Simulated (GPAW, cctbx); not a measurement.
## KOs2N2: deformation density and structure factors from DFT

Question: by how much does bonding change the X-ray structure factors of KOs2N2, how firmly does DFT give the change, and what does a routine refinement make of it?

The start was made by putting kin elements into a known structure type; the compound need not exist, or be stable, in this form. All numbers below are calculated.

**1. Relax the structure**

The density hangs on the geometry, so cell and atoms are relaxed first, with the symmetry held. The cutoff is set higher than for the density because stress converges slowly with plane waves.

Settings: GPAW 26.7.0, PBE, 900 eV, 4×4×4 k-points, Fermi–Dirac width 0.05 eV, BFGS to 0.03 eV/Å.

```text
cell
1.0
     0.000000000   -3.837000000    0.000000000
     3.837000000    0.000000000    0.000000000
    -1.918500000    1.918500000    6.242000000
Os K N
2 1 2
Direct
0.250000000 0.750000000 0.500000000
0.750000000 0.250000000 0.500000000
0.000000000 0.000000000 0.000000000
0.645800000 0.645800000 0.291600000
0.354200000 0.354200000 0.708400000
```

```console
$ OMP_NUM_THREADS=1 mpirun -n 4 gpaw python run.py > gpaw.log
```

```text
BFGS:    0      -35.869903        3.341919
BFGS:    1      -36.424591        2.953028
BFGS:    2      -37.508928        1.004449
BFGS:    3      -37.588236        0.425719
...
BFGS:   10      -37.610390        0.033116
BFGS:   11      -37.610483        0.036688
BFGS:   12      -37.610617        0.029499
cell  3.7142 3.7142 6.5492  106.47 106.47 90.00
volume 82.766 A^3, largest force 0.028 eV/A, largest stress 0.29 GPa
```

After 12 steps the volume has changed by -9.9 % and the energy by -1.741 eV; the largest stress left is 0.29 GPa. It took 4.5 min on 4 cores of Intel(R) Xeon(R) Platinum 8488C (Sapphire Rapids) (shared host), peak memory 1.7 GiB.

Relaxed structure: I4/mmm (no. 139), a = 3.7142 Å, b = 3.7142 Å, c = 11.9990 Å, α = 90.00°, β = 90.00°, γ = 90.00°.

| atom | mult. | x | y | z |
| --- | --- | --- | --- | --- |
| Os1 | 4 | 1/2 | 0 | 1/4 |
| K1 | 2 | 0 | 0 | 0 |
| N1 | 4 | 1/2 | 1/2 | 0.1683 |

**2. Density and charge transfer**

X-rays see the whole electron density, so the PAW density is rebuilt with its core regions. Subtracting spherical free atoms from the same code cancels the cores and leaves the deformation density Δρ, the part due to bonding.

Settings: PBE, 550 eV, 5×5×5 k-points, Fermi–Dirac width 0.05 eV; primitive cell of 5 atoms.

```console
$ OMP_NUM_THREADS=1 mpirun -n 4 gpaw python run.py > gpaw.log
```

```text
|iter:   1|       0s |  -38.312589 | +0.30 |       |
|iter:   2|       1s |  -37.892915 | -1.45 | -1.17 |
|iter:   3|       2s |  -37.021181 | -1.35 | -1.24 |
...
|iter:   9|       8s |  -36.984461c| -6.13 | -4.38c|
|iter:  10|       9s |  -36.984463c| -6.95 | -4.78c|
|iter:  11|      11s |  -36.984463c| -7.64c| -5.29c|
```

```text
gpts.py:43: UserWarning: Initial realspace grid (21,21,36) inconsistent with symmetries.
gpts.py:43: UserWarning: Initial realspace grid (21,21,36) inconsistent with symmetries.
gpts.py:43: UserWarning: Initial realspace grid (21,21,36) inconsistent with symmetries.
gpts.py:43: UserWarning: Initial realspace grid (21,21,36) inconsistent with symmetries.
gpts.py:70: UserWarning: Using symmetrized grid: (36,36,36).
gpts.py:70: UserWarning: Using symmetrized grid: (36,36,36).
gpts.py:70: UserWarning: Using symmetrized grid: (36,36,36).
gpts.py:70: UserWarning: Using symmetrized grid: (36,36,36).
grid (72, 72, 72)  electrons 185.000  moved by bonding 1.009 e
deformation density beyond 0.5 A of the nuclei: max 0.372, min -0.092 e/A^3
atom        x       y       z   Voronoi charge  moment
Os1    0.2500  0.7500  0.5000      0.112       0.00
Os2    0.7500  0.2500  0.5000      0.112       0.00
K 3    0.0000  0.0000  0.0000      0.294       0.00
N 4    0.6683  0.6683  0.3366     -0.259       0.00
N 5    0.3317  0.3317  0.6634     -0.259       0.00
mean inner potential of superposed free atoms 21.268 V
total magnetic moment 0.000 muB
```

Deformation density in a plane through the shortest contact of the Os atom at the origin, in 0.01 e/Å³ (clipped at ±99); x from -1.6 to 3.7 Å, y from 2.4 down to -2.4 Å:

```text
  4  13  15   8   1  -1  -1  -2  -2  -2  -2  -2  -1   0   1   2
  4   .   .   9   2   0  -1  -1  -2  -2  -2  -1  -1  -1  -1  -1
  .   .   .   4   3   0   0  -1  -1  -1  -1  -1  -1  -1  -1  -1
 -3  -5   7  10   3   3   3   1   0   0   1   2   1   0  -1  -2
  1   4   7   1   0  16  12   3   1   3   7  11   7   2   0  -1
 -1  -2  -6  -5   .   .  13   1   7   4   .   .  14   4   0  -1
  0  -3  -8  -8   .   .  -7  -3  11   3   .   .  10   4   0  -1
  0  -1  -1  13   .   .  -5  -5   6   0   .   .   7   5   1   1
  0   0   2  12  17   0  -7  -4   0   1   2   8   9   0   6   9
 -1   0   1   3   3   0  -2  -1  -1  -1  -1  -2  -5  -9  11  27
 -1  -1  -1   0   0   0   0   0   0   0  -2  -7  -7   .   .   .
 -2  -2  -1  -1  -1  -1  -1   0   0   0  -1  -4   0   .   .   2
 -2  -2  -2  -1  -1  -1  -1  -1  -1   0   0   1  10  27   5  -8
```

Atoms in or within 0.15 Å of the plane: Os (3.3, -1.7), Os (0.0, 0.0), N (2.1, 0.0), N (-1.2, 1.7) Å. Dots mark points within about 0.45 Å of a nucleus; large values next to them are atomic features.

N gains most (-0.26 e) and K loses most (+0.29 e), as electronegativity suggests. Such charges fall far short of formal ones, since overlapping free atoms already put density on their neighbours. Along the shortest contact from the Os atom at the map's origin, Os–N at 2.10 Å, Δρ is +0.05 e/Å³ at the midpoint and highest, +0.12, 1.28 Å from Os (points within 0.5 Å of a nucleus left out): little sits at the middle, as in a polar contact, whose build-up shifts to the more electronegative atom. At the midpoints of other shortest contacts it is +0.03 (Os–Os, 2.63 Å), +0.03 (N–N, 3.28 Å) and -0.01 (K–N, 3.31 Å) e/Å³. Point values carry grid noise of about 0.01 e/Å³. The run needed 11 iterations, 24 s.

**3. Structure factors**

The Fourier components of Δρ, added to those of the free atoms, give the static X-ray structure factors; the Mott–Bethe relation turns them into the Fourier components V of the potential that fast electrons feel.

```text
static structure factors of the conventional cell: F in electrons, V (Mott-Bethe) in volts
   h  k  l      d  |F| table  |F| free   |F| DFT   change   |V| free  |V| DFT  change %
   0  0  2  5.9995   270.796   270.594   271.129    0.534     9.864    9.332     -5.4
   1  0  1  3.5481    20.155    20.232    19.733   -0.499     1.400    1.574     12.4
   0  0  4  2.9998   287.158   287.145   286.066   -1.079    10.429   10.698      2.6
   1  0  3  2.7217    47.723    47.635    48.347    0.712     3.764    3.618     -3.9
   1  1  0  2.6263   212.958   212.921   212.302   -0.619     4.790    4.908      2.5
   1  1  2  2.4059   272.366   272.234   272.184   -0.050     8.859    8.868      0.1
   1  0  5  2.0157    16.279    16.311    16.362    0.051     0.728    0.722     -0.8
   0  0  6  1.9998   202.405   202.057   201.314   -0.743     3.986    4.068      2.1
   1  1  4  1.9760   223.987   223.599   223.597   -0.001     5.990    5.990      0.0
   2  0  0  1.8571   274.530   274.139   274.564    0.425     9.155    9.114     -0.4
   2  0  2  1.7741   217.453   217.000   216.985   -0.015     5.533    5.535      0.0
   2  1  1  1.6454    15.531    15.556    15.473   -0.082     0.652    0.658      0.9
   1  1  6  1.5911   257.916   257.531   257.124   -0.407     7.880    7.909      0.4
   2  0  4  1.5790   239.229   238.835   238.454   -0.381     6.225    6.251      0.4
```

The largest X-ray change is -1.08 e on 004, 0.4 % of |F|. For electrons V goes as (Z − F)/g², so a change of F counts against Z − F, which is small at low angle and wherever the atoms' terms cancel: |V| of 101 moves by +12.4 % (1.40 to 1.57 V) against -2.5 % in |F|. The last three rows still change by up to 0.41 e; the table stops while the angles are still low. The tabulated Hartree–Fock atoms differ from the free DFT atoms by up to 0.45 e, so the choice of reference atom matters too.

**4. The functional ladder**

The same geometry is run with other functionals, to see whether the bonding signal is larger than the spread between approximations. Free atoms are LDA for LDA and PBE otherwise; meta-GGAs and hybrids keep PBE cores. Any other changed setting is in the row's label.

| run | ΔF 004 (e) | ΔF 006 (e) | ΔF 103 (e) | q(N) (e) | moved (e) | time |
| --- | --- | --- | --- | --- | --- | --- |
| PBE | -1.079 | -0.743 | +0.712 | -0.259 | 1.009 | 24 s |
| LDA | -1.027 | -0.662 | +0.676 | -0.254 | 0.963 | 22 s |
| r2SCAN | -1.048 | -0.687 | +0.750 | -0.265 | 1.090 | 55 s |

At the base's settings ΔF(004) spans -1.079 to -1.027 e, a spread of 5 % of the PBE value; over the three listed reflections the spread is at most 11 %, so sign and size hold across the functionals. Times are from shared hosts.

**5. What a spherical-atom refinement makes of it**

Routine crystallography fits spherical atoms. To see the bias, intensities are simulated from tabulated atoms plus the DFT change ΔF, so that bonding alone can misfit (2758 reflections of the full sphere, merged to the counts below, to 0.5 Å, 1.5 % proportional noise plus counting noise, assumed isotropic U as listed, Δρ smeared by the mean U) and refined with cctbx over different ranges.

| range | data | R1 | GooF | U Os1 (true 0.0026) | U K1 (true 0.0044) | U N1 (true 0.0058) | largest shift (Å) | Δρ max, min (e/Å³) |
| --- | --- | --- | --- | --- | --- | --- | --- | --- |
| all data | 244 | 0.0034 | 1.00 | 0.0026 | 0.0044 | 0.0059 | 0.0014 | 0.65, -0.42 |
| low resolution, d > 0.84 | 64 | 0.0038 | 1.14 | 0.0027 | 0.0047 | 0.0064 | 0.0037 | 0.31, -0.31 |
| high order, d < 0.75 | 163 | 0.0034 | 0.94 | 0.0026 | 0.0044 | 0.0059 | 0.0007 | 0.39, -0.31 |
| occupancies free, d > 0.7 | 100 | 0.0032 | 1.03 | 0.0026 | 0.0046 | 0.0069 | 0.0030 | 0.39, -0.43 |

With all data GooF is 1.00, so at this noise the bonding hardly shows; the top residual peak lies 0.40 Å from N and 2.31 Å from Os. No U is off by more than 3 s.u. at low resolution. With Os1 held at 1 and the scale free, the other occupancies refine to K1 1.002(0.004) and N1 1.023(0.009), within three s.u. of full.

**6. Answer**

Bonding moves 1.01 e in the primitive cell of KOs2N2 and changes the structure factors of the conventional cell in the table above by at most 1.08 e (004, 0.4 %), and among reflections above 2 % of the strongest by up to 2.5 % (101). The shortest bond, Os–N, has Δρ = +0.05 e/Å³ at its midpoint, low for a shared bond; with the charge transfer this is a polar contact. At the base's settings ΔF(004) spans -1.079 to -1.027 e, a spread of 5 % of the PBE value; over the three listed reflections the spread is at most 11 %, so sign and size hold across the functionals. With all data GooF is 1.00, so at this noise the bonding hardly shows. Limits: static density, frozen cores, no spin–orbit coupling.

[Outputs are excerpts: Python notices, other lines and further rows are left out; steps that failed or that the build refused (PBEsol, TPSS) are not shown.]

[Logs are printed without paths, hosts, clocks, repeated set-up lines and the standing remarks that a program may print on its own settings, such as how far it seeks lower states.]
